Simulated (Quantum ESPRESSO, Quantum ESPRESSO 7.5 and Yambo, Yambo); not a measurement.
**Excitons of WSeS (2H monolayer (Janus)) on ever denser meshes**

Aim: follow the lowest exciton of WSeS (2H monolayer (Janus)) as the mesh is refined.

Calculated with Quantum ESPRESSO 7.5 and Yambo 5.3.0; PBE and many-body steps on it, plane waves.

## (1) Starting point

The cell holds 3 atoms: 1 W, 1 S and 1 Se. Its edges and angles: a = 3.253 Å, b = 3.253 Å, c = 16.000 Å, α = 90.0°, β = 90.0°, γ = 120.0°. Vacuum lies along c.

Coordinates:

```cif
data_structure
_symmetry_space_group_name_H-M 'P 1'
_symmetry_Int_Tables_number 1
_cell_length_a 3.2528
_cell_length_b 3.2528
_cell_length_c 16.0000
_cell_angle_alpha 90.000
_cell_angle_beta 90.000
_cell_angle_gamma 120.000
_cell_volume 146.61
loop_
_atom_site_label
_atom_site_type_symbol
_atom_site_fract_x
_atom_site_fract_y
_atom_site_fract_z
_atom_site_occupancy
W1 W 0.33333 0.66667 0.50369 1
S2 S 0.66667 0.33333 0.59975 1
Se3 Se 0.66667 0.33333 0.39656 1
```

The structure was relaxed with PBE. The runs that relaxed it are not among those shown. Spin-orbit coupling is left out unless a step names it.

## (2) Empty states on the mesh, 6×6×1 mesh, 90 bands

This step: Quantum ESPRESSO 7.5; DFT, PBE, plane waves, norm-conserving pseudopotentials.

The sums over transitions need many empty states on a uniform mesh; this step solves for them.

Input file pw.in:

```
&control
  calculation = 'nscf'
  prefix = 'x'
  outdir = 'o'
  pseudo_dir = 'pseudo'
/
&system
  ibrav = 0
  nat = 3
  ntyp = 3
  ecutwfc = 104.0
  nbnd = 90
  force_symmorphic = .true.
/
&electrons
  conv_thr = 1e-9
  electron_maxstep = 80
  diago_full_acc = .true.
  diago_thr_init = 5e-6
/
ATOMIC_SPECIES
  W 183.84 W.upf
  S 32.06 S.upf
  Se 78.971 Se.upf
CELL_PARAMETERS angstrom
  3.2527571204 -0.0000000001 0.0000000000
  -1.6263785601 2.8169702987 0.0000000000
  0.0000000000 0.0000000000 16.0000000000
ATOMIC_POSITIONS crystal
  W 0.3333333333 0.6666666667 0.5036943760
  S 0.6666666667 0.3333333333 0.5997470333
  Se 0.6666666667 0.3333333333 0.3965585907
K_POINTS automatic
  6 6 1 0 0 0
```

Command:

```
> OMP_NUM_THREADS=1 mpirun -n 8 pw.x -nk 4 -in pw.in > pw.out
```

Log:

```text
Program PWSCF v.7.5 starts

     This program is part of the open-source Quantum ESPRESSO suite
     for quantum simulation of materials; please cite
         "P. Giannozzi et al., J. Phys.:Condens. Matter 21 395502 (2009);
         "P. Giannozzi et al., J. Phys.:Condens. Matter 29 465901 (2017);
         "P. Giannozzi et al., J. Chem. Phys. 152 154105 (2020);
     in publications or presentations arising from this work. More details at

     Atomic positions and unit cell read from directory:
     o/x.save/

     Message from routine setup:
[...]
-206.3350-145.8337-145.8337-145.7891 -72.5156 -46.0289 -46.0250 -45.9916
[...]
29.4069  29.5719  29.6952  30.4733  30.5514  30.9267  31.3238  32.1047
    32.1913  32.5606  33.3258  33.3454  33.9996  34.0631  34.0933  34.4371
    34.6096  35.1564

          k =-0.0000-0.5774 0.0000 ( 17688 PWs)   bands (ev):

     [... further k-points ...]

     highest occupied, lowest unoccupied level (ev):     1.5289    3.2243

     XML data file, pseudopotentials, collected wavefunctions

=------------------------------------------------------------------------------=
   JOB DONE.
=------------------------------------------------------------------------------=
```

It took 18 s on 8 MPI ranks of Arm Neoverse V2, shared host; peak memory 1.1 GiB; 2.3 min of CPU time.

Numbers from this step:

- gap: 1.695 eV
- k of the valence top: 0.3333, 0.3333, 0
- k of the conduction bottom: 0.3333, 0.3333, 0
- least direct gap: 1.695 eV
- k points computed: 7
- lowest point of the top converged band, above the valence top: 31.41 eV

On this mesh the gap is 1.695 eV.

The density comes from a self-consistent run that is not shown.

## (3) Conversion and set-up

This step: Yambo 5.3.0; conversion and set-up on PBE, plane waves, norm-conserving pseudopotentials.

The states are converted to the many-body program's format and the q mesh is built.

Command:

```
> (cd o/x.save; p2y > p2y.log; mv SAVE ../..); yambo > setup.log
```

Log:

```text
 Yambo, version 5.3.0

 [02] CORE Variables Setup
 =========================

  [02.01] Unit cells
  ==================

  Cell kind             :  HCP
  Atoms in the cell     :  W  S  Se
  number of W  atoms    :  1
  number of S  atoms    :  1
  number of Se atoms    :  1

  List of atomic masses
  Mass of W     :  183.8400
  Mass of S     :  32.06000
  Mass of Se    :  78.97100

  List of atomic coordinates    : [cc]
  W1       : -0.18136E-09   3.5489       15.230      order 1
  S1       :   3.07341   1.77443  18.13372  order 2
[...]
BZ  Q-points                                      :   36

 K/Q-points units:
 rlu = crystal or reduced units; cc = cartesian coordinates; iku = interal k-units

 Q [1]          [rlu]:  0.000000  0.000000  0.000000
 Q [2]          [rlu]: -0.18222E-16  0.16667       0.0000
 Q [3]          [rlu]: -0.36445E-16  0.33333       0.0000
 Q [4]          [rlu]:  0.54667E-16 -0.50000       0.0000
 Q [5]          [rlu]:  0.166667  0.166667  0.000000
 Q [6]          [rlu]:  0.166667  0.333333  0.000000
 Q [7]          [rlu]:  0.333333  0.333333  0.000000

  [03.01] X indexes
  =================

   [03.01.01] Sigma indexes
   ========================

 [06] Game Over & Game summary
```

## (4) Screening and self-energy, 6×6×1 mesh, 90 bands, screening to 108.8 eV

G0W0 replaces the xc potential by the self-energy, built once from these orbitals. Only a window of levels is corrected, while the sums run over the empty bands that the input names.

This step: G0W0 on PBE, plane waves, norm-conserving pseudopotentials.

Input file gw1.in:

```
HF_and_locXC
gw0
dyson
ppa
em1d
rim_cut
rim_w
RandQpts= 3000000
RandGvec= 100 RL
CUTGeo= "slab z"
RandGvecW= 9 RL
EXXRLvcs= 104 Ry
VXCRLvcs= 416 Ry
Chimod= "HARTREE"
% BndsRnXp
 1 | 90 |
%
NGsBlkXp= 8 Ry
% LongDrXp
 1 | 1 | 0 |
%
% GbndRnge
 1 | 90 |
%
DysSolver= "n"
ExtendOut
PPAPntXp= 27.21138 eV
% QPkrange
 7 | 7 | 21 | 24 |
 1 | 1 | 21 | 24 |
%
```

Command:

```
> OMP_NUM_THREADS=2 mpirun -n 4 yambo -F gw1.in -J gw1 -C gw1 > gw1.log
```

Log:

```text
 Yambo, version 5.3.0

 [02] CORE Variables Setup
 =========================

  [... cell, symmetries and grids as in the set-up ...]

  [02.05] Energies & Occupations
  ==============================

  [X] === General ===
  [X] Electronic Temperature                        :  0.000000  0.000000 [eV K]
  [X] Bosonic    Temperature                        :  0.000000  0.000000 [eV K]
  [X] Finite Temperature mode                       : no
  [X] El. density                                   :  0.30012E+24 [cm-3]
[...]
QP @ state[ 1 ] b range                          :  21  24
  QP @ state[ 2 ] K range                          :   7   7
  QP @ state[ 2 ] b range                          :  21  24
  GF energies kind                                 : Perdew, Burke & Ernzerhof(X)+Perdew, Burke & Ernzerhof(C)
  GF WF`s kind                                     : Perdew, Burke & Ernzerhof(X)+Perdew, Burke & Ernzerhof(C)
  Xs energies kind                                 : Perdew, Burke & Ernzerhof(X)+Perdew, Burke & Ernzerhof(C)
  Xs WF`s kind                                     : Perdew, Burke & Ernzerhof(X)+Perdew, Burke & Ernzerhof(C)

 [14] Game Over & Game summary
```

Numbers from this step:

```yaml
g0w0_gap_on_the_points_computed: 2.668 eV
starting_gap_on_the_mesh: 1.695 eV
k_of_the_valence_top: 0.3333, 0.3333, 0
k_of_the_conduction_bottom: 0.3333, 0.3333, 0
least_direct_g0w0_gap_on_the_computed_points: 2.668 eV
```

The gap on the mesh goes from 1.70 eV to 2.67 eV, a correction of +0.97 eV.

The gap opens by 0.973 eV; the next steps shift the empty bands rigidly by 0.973 eV. The exciton steps add spin-orbit coupling, which this shift does not hold.

## (5) Empty states on the mesh, 6×6×1 mesh, 78 bands

This step: Quantum ESPRESSO 7.5; DFT, PBE with spin-orbit coupling, plane waves, norm-conserving pseudopotentials.

Edit pw.in of step 2 so:

```diff
@@ -11,4 +11,6 @@
   ecutwfc = 104.0
-  nbnd = 90
+  nbnd = 78
   force_symmorphic = .true.
+  noncolin = .true.
+  lspinorb = .true.
 /
```

Command:

```
> OMP_NUM_THREADS=1 mpirun -n 8 pw.x -nk 4 -in pw.in > pw.out
```

Log:

```text
[banner, memory and clock lines left out]
Program PWSCF v.7.5 starts

     Atomic positions and unit cell read from directory:
     o/x.save/

     Message from routine setup:
     using ibrav=0 with symmetry is DISCOURAGED, use correct ibrav instead

     bravais-lattice index     =            0
     lattice parameter (alat)  =       6.1468  a.u.
     unit-cell volume          =     989.3512 (a.u.)^3
     number of atoms/cell      =            3
     number of atomic types    =            3
     number of electrons       =        44.00
[...]
13.9011  13.9583  14.5882  14.6036  14.6770  14.7034

          k = 0.0000 0.3849 0.0000 ( 17727 PWs)   bands (ev):

  -206.2445-206.2445-149.7234-149.7234-143.8667-143.8667-143.8378-143.8378
[...]
8.4681   8.4808   9.1173   9.1807   9.6179   9.6592  10.8851  10.9059
    11.3301  11.3670  12.4517  12.5794  12.8396  12.9577  13.3887  13.4014
    13.6555  13.6909  14.7058  14.7162  15.0907  15.1151

          k =-0.0000-0.5774 0.0000 ( 17688 PWs)   bands (ev):

     [... further k-points ...]

     highest occupied, lowest unoccupied level (ev):     1.7649    3.1938

     XML data file, pseudopotentials, collected wavefunctions
```

Elapsed: 28 s, on 8 MPI ranks; peak memory 1.6 GiB; 3.5 min of CPU time.

This step gave:

* gap: 1.429 eV
* k of the valence top: 0.3333, 0.3333, 0
* k of the conduction bottom: 0.3333, 0.3333, 0
* least direct gap: 1.429 eV
* k points computed: 7
* lowest point of the top converged band, above the valence top: 12.02 eV

On this mesh the gap is 1.429 eV.

The density comes from a self-consistent run that is not shown, made with spin-orbit coupling and fully relativistic files.

## (6) Conversion and set-up

This step: Yambo 5.3.0; conversion and set-up on PBE with spin-orbit coupling, plane waves, norm-conserving pseudopotentials.

Command:

```
> (cd o/x.save; p2y > p2y.log; mv SAVE ../..); yambo > setup.log
```

Log:

```text
 Yambo, version 5.3.0

 [02] CORE Variables Setup
 =========================

  [02.01] Unit cells
  ==================

  Cell kind             :  HCP
  Atoms in the cell     :  W  S  Se
  number of W  atoms    :  1
  number of S  atoms    :  1
  number of Se atoms    :  1

  List of atomic masses
  Mass of W     :  183.8400
  Mass of S     :  32.06000
  Mass of Se    :  78.97100

  List of atomic coordinates    : [cc]
  W1       : -0.18136E-09   3.5489       15.230      order 1
  S1       :   3.07341   1.77443  18.13372  order 2
[...]
BZ  Q-points                                      :   36

 K/Q-points units:
 rlu = crystal or reduced units; cc = cartesian coordinates; iku = interal k-units

 Q [1]          [rlu]:  0.000000  0.000000  0.000000
 Q [2]          [rlu]: -0.18222E-16  0.16667       0.0000
 Q [3]          [rlu]: -0.36445E-16  0.33333       0.0000
 Q [4]          [rlu]:  0.54667E-16 -0.50000       0.0000
 Q [5]          [rlu]:  0.166667  0.166667  0.000000
 Q [6]          [rlu]:  0.166667  0.333333  0.000000
 Q [7]          [rlu]:  0.333333  0.333333  0.000000

  [03.01] X indexes
  =================

   [03.01.01] Sigma indexes
   ========================

 [06] Game Over & Game summary
```

(Continued in part 2 of 4.)

[Paths, hosts, dates, memory and timing lines, banners, echoed tables and standing remarks are left out of the program output.]

[Logs are printed without paths, hosts, clocks, repeated set-up lines and the standing remarks that a program may print on its own settings, such as how far it seeks lower states.]

[Runs of the session that timed out or met a known fault of the program may be left out.]

[Hosts, paths, dates, database ids (printed as entryN), source tags and the programs' standing remarks are cut or masked in the printed files.]
